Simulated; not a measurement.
Records of electronic-structure calculations.

```
! title: Simulated STM of Ti2CO2 MXene, 2 layers, AB
! method: plane-wave DFT, PBE-D3(BJ), built-in PAW; Tersoff-Hamann images (and 3 further levels or steps)
! program: unnamed code
! settings of one run: cutoff 420 eV, 24×24×1 k-mesh, Fermi-Dirac occupations, smearing width 0.05 eV, surface Ti2CO2 MXene, 2 layers, AB, biases (-0.8, -2, -3, 0.8, 2, 3) V, heights (3.5) Å
! cost: 6 runs, 9.5 min in all on 4 threads of Arm Neoverse N1, shared host (the runs of this entry)
! notes: The program’s warnings: xc potential rough in thin density. The MXene’s terminations sit over the metal atoms of its far layer; the site over carbon or nitrogen, which some compounds prefer, was not run.
! filled states, sample bias -0.8 V, setpoint the mean density at 3.5 Å: corrugation 0.033 Å, highest over Ti
! filled states, sample bias -2 V, setpoint the mean density at 3.5 Å: corrugation 0.095 Å, highest over O
! filled states, sample bias -3 V, setpoint the mean density at 3.5 Å: corrugation 0.14 Å, highest over O
! empty states, sample bias +0.8 V, setpoint the mean density at 3.5 Å: corrugation 0.15 Å, highest over O
! empty states, sample bias +2 V, setpoint the mean density at 3.5 Å: corrugation 0.040 Å, highest over O
! empty states, sample bias +3 V, setpoint the mean density at 3.5 Å: corrugation 0.084 Å, highest over O
CELL_PARAMETERS angstrom
3.00866 0.00000 0.00000
-1.50433 2.60558 0.00000
0.00000 0.00000 28.75226
ATOMIC_POSITIONS crystal
O 0.33333 0.66667 0.29563
Ti 0.66667 0.33333 0.32744
C 0.00000 0.00000 0.37270
Ti 0.33333 0.66667 0.41796
O 0.66667 0.33333 0.44963
O 0.66667 0.33333 0.55037
Ti 0.00000 0.00000 0.58204
C 0.33333 0.66667 0.62730
Ti 0.66667 0.33333 0.67256
O 0.00000 0.00000 0.70437
```

[Logs are printed without paths, hosts, clocks, repeated set-up lines and the standing remarks that a program may print on its own settings, such as how far it seeks lower states.]

[Hosts, paths, dates, database ids (printed as entryN), source tags and the programs' standing remarks are cut or masked in the printed files.]
